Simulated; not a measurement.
# CH3 on a ZnO sheet in every 14 sites: bands and core levels, part 2 of 2

What would XPS and angle-resolved spectra of CH3 on a ZnO sheet in every 14 sites look like?

DFT, PBE, plane-wave PAW, default files, scalar-relativistic.

So far, gap on the path (eV): step 2 (the plain sheet) 1.65.

### Step 4. Bands, DOS and potential

The main run: bands along the zone's path, the projected DOS and the planar potential. The cell holds 7 small cells, so the bands are unfolded.

File input.yaml:

```yaml
crystal:
  lattice:
    - [8.225, 2.8492235785, 0.0]
    - [-6.58, 5.6984471569, 0.0]
    - [0.0, 0.0, 16.2490753585]
  atoms:
    - { symbol: H, position: [0.8906547079, 0.4968610869, 0.5961331026], spin: 0.3 }
    - { symbol: H, position: [0.7886034275, 0.252350283, 0.5961787831], spin: 0.3 }
    - { symbol: H, position: [1.0331148289, 0.3948115823, 0.5961744647], spin: 0.3 }
    - { symbol: C, position: [0.9041239841, 0.3813296794, 0.5830340232], spin: 0.3 }
    - { symbol: Zn, position: [0.9041281415, 0.3812021391, 0.4468037245], spin: 0.3 }
    - { symbol: Zn, position: [0.4757806447, 0.0956340743, 0.4214847139] }
    - { symbol: O, position: [0.0947184628, 0.619662633, 0.4255657743], spin: 0.3 }
    - { symbol: O, position: [0.9520088452, 0.1906126161, 0.4255973703], spin: 0.3 }
    - { symbol: Zn, position: [0.7615402579, 0.9532234005, 0.4228329275] }
    - { symbol: Zn, position: [0.3320975761, 0.6665713519, 0.4228204911] }
    - { symbol: O, position: [0.6656621666, 0.3333077359, 0.425564073], spin: 0.3 }
    - { symbol: O, position: [0.5231024303, 0.9048158114, 0.4227899865] }
    - { symbol: Zn, position: [0.1896802365, 0.2384045931, 0.4214967096] }
    - { symbol: O, position: [0.8087790007, 0.7622208224, 0.4227902341] }
    - { symbol: O, position: [0.2374599947, 0.0478608949, 0.418711926] }
    - { symbol: Zn, position: [0.0469176374, 0.8095398014, 0.4214871339] }
    - { symbol: Zn, position: [0.6187472003, 0.5237782896, 0.4228201847] }
    - { symbol: O, position: [0.3805081458, 0.4765426879, 0.4227894471] }
magnetization:
  spin_polarized: true
kpoints:
  mp_grid: { grid: [6, 6, 1] }
scf:
  occupations: { method: fermi_dirac, width: 0.03 }
  n_extra_bands: 23
hamiltonian:
  xc: pbe
  pseudopotentials: { kind: paw }
output:
  forces: true
  write_potential: true
  volumetric_format: []
  dos:
    projected:
      site_lists:
        centre: [4, 3, 0, 1, 2, 7]
        next_shell: [10, 6, 8, 16, 12, 15, 5, 9]
        far: [13, 17, 11, 14]
    de: 0.05
    e_range: [-30, 12]
    method: { smearing: { sigma: 0.15, scheme: gaussian } }
  eigenstates:
    kpoints:
      - [0.33333333, 0.33333333, 0.0]
      - [0.25, 0.3125, 0.0]
      - [0.16666667, 0.29166667, 0.0]
      - [0.08333333, 0.27083333, 0.0]
      - [0.0, 0.25, 0.0]
      - [-0.08333333, 0.22916667, 0.0]
      # [... 30 more points ...]
      - [0.375, 0.125, 0.0]
      - [0.35416667, 0.22916667, 0.0]
    e_range: [-10.0, 5.0]
    unfold: { supercell_matrix: [[3, 1, 0], [-1, 2, 0], [0, 0, 1]] }
efield:
  axis: 3
  dipole_correction: true
```

Started as:

```console
$ dft run input.yaml --threads 4 --pin off --max-ram 14336MiB --backend cpu --events-out ev --progress --plain --runs-dir out
```

The job ended after 9 min (4 threads of Arm Neoverse V2, shared host; peak memory 5 GiB).

Numbers from this step:

- free energy: -27502.3662 eV
- Fermi energy: -2.743 eV
- gap by band count: 0.6336 eV
- absolute magnetization: 1.101 μB
- zero of energy: Fermi level
- share of occupied states in no projected shell: 0.0099 of the occupied states in the window
- DOS at the Fermi level: 0.0151 states/eV/cell
- work function, upper face: 4.648 eV
- work function, lower face: 5.000 eV

A(k,E), total, spin up over k along the path and E. Zero: Fermi level.

Ten even steps from '0' (0.01 eV⁻¹) to '9' (3.58 eV⁻¹), each cell a mean:
```
000002123333333332122000000000
000000220022332100210000000000
000000012000000012100000000000
000000001300000220000000000000
000000000023223100000000000000
000000000000100000000000000000
000000000000000000000000000000
000000000024653100000000000000
322100013453124443100111112233
111233433300000232355333221111
000023354200000135412333320000
001322311233333211220000023100
134331000000000000013200000231
743100000000000000000233333347
556555555566666655555566666655
999998766655555666778999999999
444455666666666666665555554444
000001112222222221110000000000
000000000000000000000000000000
000000000000000000000000000000
000000000000000000000000000000
000000000000000000000000000000
```
Columns: k along the path (Å⁻¹) from 0 to 3.01; rows upwards: E (eV) from -9.7 to 4.7.

A(k,E), total, spin dn over k along the path and E. Zero: Fermi level.

Ten even steps from '0' (0.01 eV⁻¹) to '9' (3.60 eV⁻¹), each cell a mean:
```
000002113333333332122000000000
000000220012221000210000000000
000000012000000012000000000000
000000001210000220000000000000
000000000022222000000000000000
000000000000000000000000000000
000000000011111000000000000000
000000000024653100000000000000
332100013342114432100011122233
001233533300000231465332211100
000023264210000136311333320000
001322200133333200230000013100
234331000000000000003200000232
742100000000000000000133333447
566665556667776666666666666665
999998766655555666779999999999
444445666666666666654444444444
000000111112221111110000000000
000000000000000000000000000000
000000000000000000000000000000
000000000000000000000000000000
000000000000000000000000000000
```
Columns: k along the path (Å⁻¹) from 0 to 3.01; rows upwards: E (eV) from -9.7 to 4.7.

Peaks of A(k,E) at the labelled points: for each region the eleven nearest the zero at most, each over 6 % of that point's highest, less those above the energy where the solved bands run out; weight and spread sum the levels within three half widths or 0.3 eV, so near peaks share levels. Peaks of the spectral function:

```csv
point,weight on,E (eV),A (1/eV),weight near the peak,rms spread of levels (eV)
K,total,-5.96,5.992,2.489,0.117
K,total,-5.54,6.882,3.81,0.152
K,total,-5.24,11.25,4.854,0.113
K,total,-4.46,6.372,1.739,0.006
K,total,-3.92,9.378,3.756,0.079
K,total,-1.02,4.984,1.963,0.066
Γ,total,-6.4,11.82,3.878,0.047
Γ,total,-5.7,2.134,0.679,0.097
Γ,total,-5.1,15.79,5.78,0.089
Γ,total,-2.82,4.864,1.768,0.043
Γ,total,-0.34,11.93,3.807,0.016
Γ,total,0.3,1.333,0.309,0
Γ,total,1.54,4.126,1.728,0.061
Γ,total,3.98,5.14,1.834,0.042
Γ,total,4.58,5.697,1.941,0.036
M,total,-6.18,6.16,2.029,0.074
M,total,-5.54,10.77,4.245,0.109
M,total,-5.12,8.487,4.278,0.138
M,total,-4.08,4.919,1.837,0.062
M,total,-2.14,5.933,1.948,0.046
M,total,-1.24,5.077,1.817,0.053
M,total,-0.64,0.668,0.182,0.115
```

The DOS has structure finer than the step of the table below, so its rows give means over 1 eV, whole bins alone (the curve runs from -19.6 to 6.78 eV). Peaks (eV: height): total -17.3: 29.4, -6.3: 35.5, -5.1: 77.0, -1.2: 21.1; Zn 3d -5.1: 72.9; O 2p -6.3: 11.5, -5.5: 6.66, -1.2: 17.4; C 2p -5.8: 3.59, -5.3: 1.88, -0.6: 1.30, 0.5: 1.89; Zn 4s -17.5: 2.04, 5.0: 2.39, 5.6: 2.54, 6.1: 2.50.

* holds the states left over by the projection beside any projected weight of its own. DOS against E, zero at the Fermi level; means over each step; 7 of 9 lines; values in states/eV/cell:

```csv
E (eV),total,Zn 3d,O 2p,C 2p,Zn 4s,H 1s,Zn 4p*
-19,0,0,0,0,0,0,0
-18,3.22,0.0782,0.00103,6.2e-4,0.469,3.0e-4,0
-17,10.8,0.326,0.00349,0.00259,0.598,8.7e-4,0
-16,0,0,0,0,0,0,0
-15,0,0,0,0,0,0,0
-14,0,0,0,0,0,0,0
-13,0.338,0.00237,3.6e-4,1.7e-4,0.00319,0.131,0
-12,1.66,0.0109,0.00188,0.00226,0.0152,0.666,0.0178
-11,0.00392,0,0,7.6e-6,3.5e-5,0.00161,7.6e-5
-10,0,0,0,0,0,0,0
-9,0,0,0,0,0,0,0
-8,0,0,0,0,0,0,0
-7,1.82,1.20,0.562,9.8e-4,0.0573,6.6e-4,0.00352
-6,31.1,21.0,7.24,1.32,0.629,0.783,0.101
-5,40.8,36.5,1.80,1.16,0.397,0.726,0.106
-4,7.29,3.32,2.66,0.114,1.02,0.0162,0.0728
-3,8.38,2.40,4.80,0.183,0.592,0.00735,0.244
-2,14.1,2.59,10.4,0.231,0.302,0.00750,0.483
-1,12.7,2.03,9.75,0.410,0.124,0.0102,0.270
0,1.57,0.244,0.725,0.498,0.0315,0.00789,0.0332
1,0.305,0.0189,0.0671,0.168,0.0256,0.00290,0.00886
2,1.18,0.0225,0.126,0.0278,0.728,0.0136,0.0738
3,1.98,0.0320,0.305,0.0106,1.17,0.0232,0.213
4,4.63,0.0316,0.464,0.0258,1.50,0.222,2.12
5,11.1,0.0397,0.648,0.0667,1.86,0.311,7.99
6,16.1,0.0374,0.639,0.106,1.97,0.289,12.9
```

Sums over each group's atoms; a table of it gives point samples, which can step over narrow peaks. DOS of the group against E, zero at the Fermi level; 7 of 13 lines; values in states/eV:

```csv
E (eV),next shell: Zn 3d,far: O 2p,next shell: O 2p,centre: Zn 3d,centre: O 2p,centre: C 2p,next shell: Zn 4s
-19,0,0,0,0,0,0,0
-18,0.00312,1.1e-5,1.1e-5,3.0e-4,5.7e-6,3.4e-5,0.0267
-17,0.156,7.2e-4,6.7e-4,0.0332,3.3e-4,0.00173,0.142
-16,0,0,0,0,0,0,0
-15,0,0,0,0,0,0,0
-14,0,0,0,0,0,0,0
-13,0,0,0,0,0,0,0
-12,2.3e-4,0,0.00107,0.00832,5.3e-4,0.00259,7.1e-5
-11,0,0,0,0,0,0,0
-10,0,0,0,0,0,0,0
-9,0,0,0,0,0,0,0
-8,0,0,0,0,0,0,0
-7,2.2e-4,7.3e-5,2.3e-5,1.8e-5,1.1e-5,0,9.2e-6
-6,11.6,3.14,2.11,3.86,1.05,1.31,0.465
-5,44.3,0.552,0.272,8.27,0.136,1.38,0.761
-4,4.48,2.31,1.08,0.523,0.541,0.160,1.49
-3,1.89,2.23,1.06,0.289,0.529,0.140,0.500
-2,2.40,6.15,3.09,0.392,1.54,0.233,0.292
-1,1.71,4.93,2.84,0.256,1.42,0.0967,0.138
0,0.0115,0.0203,0.0125,0.00246,0.00627,0.0102,8.0e-4
1,0,4.8e-5,2.5e-4,9.2e-5,1.2e-4,0.00107,2.7e-5
2,0.0232,0.0701,0.0468,0.00228,0.0234,0.0301,0.752
3,0.0254,0.151,0.0704,8.6e-4,0.0352,0.00808,0.925
4,0.0261,0.267,0.0939,8.6e-4,0.0469,0.0246,1.18
5,0.0450,0.501,0.161,0.00152,0.0807,0.0622,2.09
6,0.0373,0.399,0.208,0.00271,0.104,0.0998,1.73
```

Simulated valence spectra by photon energy, shown to 13 eV, since a deeper line would dwarf them at some energies; the 100 % can be that line's tail at the edge; this run's widths, added to any smearing of the DOS itself: Gaussian 0.2 eV, Lorentzian 0.2 eV plus 0.03 an eV of depth. Table of intensity by binding energy, zero at the Fermi level; values in % of the maximum within 13 eV:

```csv
binding energy (eV),21.2 eV,60 eV,1486.7 eV,8047.8 eV
-1,1.59,0.973,0.364,0.623
0,6.17,3.42,0.882,1.38
1,72.6,38.3,6.54,10.7
2,78.5,41.8,8.87,18.0
3,38.3,22.9,8.66,24.4
4,31.1,23.5,15.3,43.5
5,68.3,91.8,89.1,92.2
6,85.2,71.7,45.0,53.1
7,10.3,8.95,6.39,8.39
8,2.49,2.26,1.64,2.30
9,1.21,1.18,0.839,1.40
10,0.731,0.880,0.567,1.23
11,0.497,1.28,0.543,1.65
12,-,5.76,1.27,5.16
```

Maxima picked by a test of local sharpness, so broad peaks and shoulders can be missing; peaks within 0.45 eV of a curve's cut are left out. Valence peaks, by row:

```csv
photon energy (eV),binding energy (eV),height (% of the maximum within 13 eV),main shell,its share (%)
21.2,5.7,97.93,O 2p,35.26
21.2,3.9,31.84,O 2p,75.28
21.2,1.3,100,O 2p,94.18
60,17.3,17.66,O 2s,95.04
60,5.15,100,Zn 3d,83.29
60,3.95,23.66,O 2p,46.97
60,1.3,51.3,O 2p,86.89
1487,17.35,27.11,O 2s,93.92
1487,5.15,100,Zn 3d,98.7
1487,2.1,9.054,Zn 3d,78.21
8048,17.35,177.9,O 2s,88.77
8048,6.2,55.39,Zn 3d,60.77
8048,5.15,100,Zn 3d,84.44
8048,3.95,44.19,Zn 4s,69.28
```

From the Fermi level. The planar mean, electrostatic potential by z:

```csv
z (Å),"planar mean, electrostatic potential (eV)"
0.0,4.80
0.5,4.91
1.0,5.00
1.5,5.00
2.0,5.00
2.5,5.00
3.0,5.00
3.5,5.00
4.0,4.99
4.5,4.97
5.0,4.87
5.5,4.42
6.0,2.09
6.5,-7.83
7.0,-12.4
7.5,-2.98
8.0,3.18
8.5,4.36
9.0,3.93
9.5,2.47
10.0,3.53
10.5,4.45
11.0,4.61
11.5,4.64
12.0,4.65
12.5,4.65
13.0,4.65
13.5,4.65
14.0,4.65
14.5,4.65
15.0,4.65
15.5,4.65
16.0,4.74
```

The intensity has structure finer than the step of the table below, so its rows give means over 1 eV, whole bins alone (the curve runs from -19.6 to 1.38 eV). Peaks (eV: height): C K -5.5: 99.7, -0.6: 27.4; C K, E along x -5.6: 143; C K, E along y -5.6: 143; C K, E along z -0.6: 81.4; Zn L-alpha -5.3: 99.8.

Shapes are the site's partial DOS without matrix elements, which overweights lines from ligand s bands. The intensity by emission energy less the core level's binding energy, zero at the Fermi level; means over each step; 7 of 9 lines; values in % of the unpolarised maximum:

```csv
emission energy less the core level's binding energy (eV),C K,"C K, E along x","C K, E along y","C K, E along z",Zn L-alpha,O K,"O K, E along x"
-19,0.0500,0.0582,0.0582,0.0336,0.304,0.0593,0.0666
-18,0.109,0.109,0.109,0.110,0.645,0.0784,0.0908
-17,0.151,0.161,0.161,0.130,0.818,0.0942,0.110
-16,0.0843,0.102,0.102,0.0491,0.488,0.0941,0.107
-15,0.0855,0.107,0.107,0.0431,0.428,0.110,0.126
-14,0.105,0.130,0.130,0.0542,0.490,0.134,0.155
-13,0.153,0.167,0.167,0.124,0.617,0.173,0.199
-12,0.255,0.223,0.223,0.321,0.814,0.229,0.265
-11,0.267,0.314,0.314,0.172,1.11,0.303,0.363
-10,0.358,0.476,0.476,0.122,1.66,0.445,0.547
-9,0.599,0.816,0.816,0.164,2.82,0.756,0.962
-8,1.27,1.77,1.77,0.264,6.21,1.87,2.51
-7,6.99,10.2,10.2,0.625,23.0,15.9,22.9
-6,68.2,99.3,99.3,5.97,70.0,44.3,59.1
-5,68.9,95.2,95.2,16.3,86.2,21.8,25.5
-4,15.6,14.3,14.3,18.3,32.8,24.0,33.4
-3,12.2,2.38,2.37,31.8,15.3,45.7,51.5
-2,15.0,1.10,1.10,42.7,11.6,86.0,65.0
-1,21.4,0.543,0.543,63.1,8.13,73.9,43.8
0,9.98,0.321,0.321,29.3,3.26,12.7,11.8
```

The spectra weight each projected shell by its atomic cross section (Dirac–Hartree–Slater) and angular factor, for linear light with the analyser at 30° from the polarisation. Broadening, on top of any smearing of the DOS itself: a Gaussian of 0.2 eV and a Lorentzian of 0.2 eV plus 0.03 times the binding energy (full widths), Fermi edge at 300 K. Each atom is damped by exp[−depth/(λ cos θ)], θ = 75° from the normal, λ from the universal curve. Curves are cut 10 eV under the photon energy, above any shell that the free atom's threshold puts out of reach, or at the lower edge of the window: 11.2 eV at 21.2 eV, 19.6 eV at 60 eV, 19.6 eV at 1486.7 eV and 19.6 eV at 8047.8 eV. A star in tables and legends marks shells that hold the states left over by the projection (1.0 % of the filled ones), a stand-in for orbitals that the files don't project on. Dipole terms alone, which is rough above 3 keV; no background, satellites or final-state effects.

Share of each shell in the spectrum's area (%), by photon energy:

```csv
shell,21.2 eV,60 eV,1486.7 eV,8047.8 eV
Zn 4s,0.1,0.2,2.4,22.5
Zn 3d,12.0,44.6,77.7,28.9
C 2s,0.0,2.4,0.7,1.3
C 2p,14.7,5.4,0.0,0.0
H 1s,5.5,1.2,0.0,0.0
O 2s,0.0,7.2,17.1,46.2
O 2p,67.5,38.9,1.9,0.8
```

Cross sections used, in Mb an electron:

```csv
shell,21.2 eV,60 eV,1486.7 eV,8047.8 eV
Zn 4s,0.018,0.040,4.0e-4,1.1e-5
Zn 3d,0.39,0.93,0.0011,1.5e-6
C 2s,0.58,0.38,3.1e-4,2.0e-6
C 2p,2.7,0.33,9.8e-6,1.2e-8
H 1s,1.9,0.092,3.0e-6,9.6e-9
O 2s,-,0.41,9.4e-4,7.3e-6
O 2p,2.7,0.89,6.3e-5,9.4e-8
```

The largest force component on a free atom is 0.015 eV/Å, so the atoms are at rest for these settings too. At the Fermi level the DOS is 0.02 states/eV a cell, a small value.

### Step 5. Core levels by total-energy differences

Core levels are what XPS measures. Each chosen atom gets a core hole in a self-consistent pass of its own.

File input.yaml:

```yaml
crystal:
  lattice:
    - [8.225, 2.8492235785, 0.0]
    - [-6.58, 5.6984471569, 0.0]
    - [0.0, 0.0, 16.2490753585]
  atoms:
    - { symbol: H, position: [0.8906547079, 0.4968610869, 0.5961331026], spin: 0.3 }
    - { symbol: H, position: [0.7886034275, 0.252350283, 0.5961787831], spin: 0.3 }
    - { symbol: H, position: [1.0331148289, 0.3948115823, 0.5961744647], spin: 0.3 }
    - { symbol: C_h, position: [0.9041239841, 0.3813296794, 0.5830340232], spin: 0.3 }
    - { symbol: Zn_h, position: [0.9041281415, 0.3812021391, 0.4468037245], spin: 0.3 }
    - { symbol: Zn, position: [0.4757806447, 0.0956340743, 0.4214847139] }
    - { symbol: O_h, position: [0.0947184628, 0.619662633, 0.4255657743], spin: 0.3 }
    - { symbol: O, position: [0.9520088452, 0.1906126161, 0.4255973703], spin: 0.3 }
    - { symbol: Zn, position: [0.7615402579, 0.9532234005, 0.4228329275] }
    - { symbol: Zn_h, position: [0.3320975761, 0.6665713519, 0.4228204911] }
    - { symbol: O, position: [0.6656621666, 0.3333077359, 0.425564073], spin: 0.3 }
    - { symbol: O, position: [0.5231024303, 0.9048158114, 0.4227899865] }
    - { symbol: Zn, position: [0.1896802365, 0.2384045931, 0.4214967096] }
    - { symbol: O, position: [0.8087790007, 0.7622208224, 0.4227902341] }
    - { symbol: O_h, position: [0.2374599947, 0.0478608949, 0.418711926] }
    - { symbol: Zn, position: [0.0469176374, 0.8095398014, 0.4214871339] }
    - { symbol: Zn, position: [0.6187472003, 0.5237782896, 0.4228201847] }
    - { symbol: O, position: [0.3805081458, 0.4765426879, 0.4227894471] }
magnetization:
  spin_polarized: true
kpoints:
  mp_grid: { grid: [6, 6, 1] }
scf:
  occupations: { method: fermi_dirac, width: 0.03 }
  n_extra_bands: 14
hamiltonian:
  xc: pbe
  pseudopotentials: { kind: paw }
output:
  forces: true
  write_potential: true
  volumetric_format: []
  core_levels:
    shells: { C_h: "1s", Zn_h: "2p", O_h: "1s" }
    counted_from: fermi_level
efield:
  axis: 3
  dipole_correction: true
```

Run time: 20 min. Hardware: 4 threads; peak memory 3.9 GiB.

The run ended with an error after its SCF loop had closed; no result of it is taken.

The program's message: “Error: core levels: 5 of 5 not solved. The first is C_h 3 1s: beside the hole the other atoms' moments, 0.27 μ_B in the run without it, are gone or turned over by 0.28, a larger change than a hole cau …”

### Step 6. What came out

```json
{
  "work function": "4.65 eV (other face 5.00 eV)",
  "Zn 3d centre of the filled part above −10 eV, from the plotted curve, centre": "-5.04 eV"
}
```

What this shows: The Fermi level of CH3 on a ZnO sheet in every 14 sites lies 4.65 eV (other face 5.00 eV) below the vacuum. A full set of core levels wasn't obtained: the program found some holes in another magnetic state than the cell without them, and gave no levels for those. At 21.2 eV the valence spectrum has its highest listed peaks within 10.8 eV at 1.3 eV (O 2p), 3.9 eV (O 2p) and 5.7 eV (mixed, O 2p leading). At 1486.7 eV the valence spectrum has its highest listed peak within 13 eV at 5.2 eV (Zn 3d). The shell named is the one with most of the intensity, cross sections included, not always the one with most states there. In the main run, from 1486.7 eV towards hard X-rays the O 2s share grows by 29 points, as its cross section falls more slowly with photon energy than those of the shells it gains on. The state is magnetic, reached from one typed start; no other magnetic start was tried. Semilocal functionals put filled localised shells such as Zn 3d too near the top of the filled states. Where the gap is narrow, the read-outs count from the Fermi level, which lies inside the gap.

[Logs are printed without paths, hosts, clocks, repeated set-up lines and the standing remarks that a program may print on its own settings, such as how far it seeks lower states.]

[Hosts, paths, dates, database ids (printed as entryN), source tags and the programs' standing remarks are cut or masked in the printed files.]

[Maps of the electrostatic potential energy from the program leave out the sawtooth potential of an applied field or a dipole correction, so their vacuum need not be flat; work functions include it.]
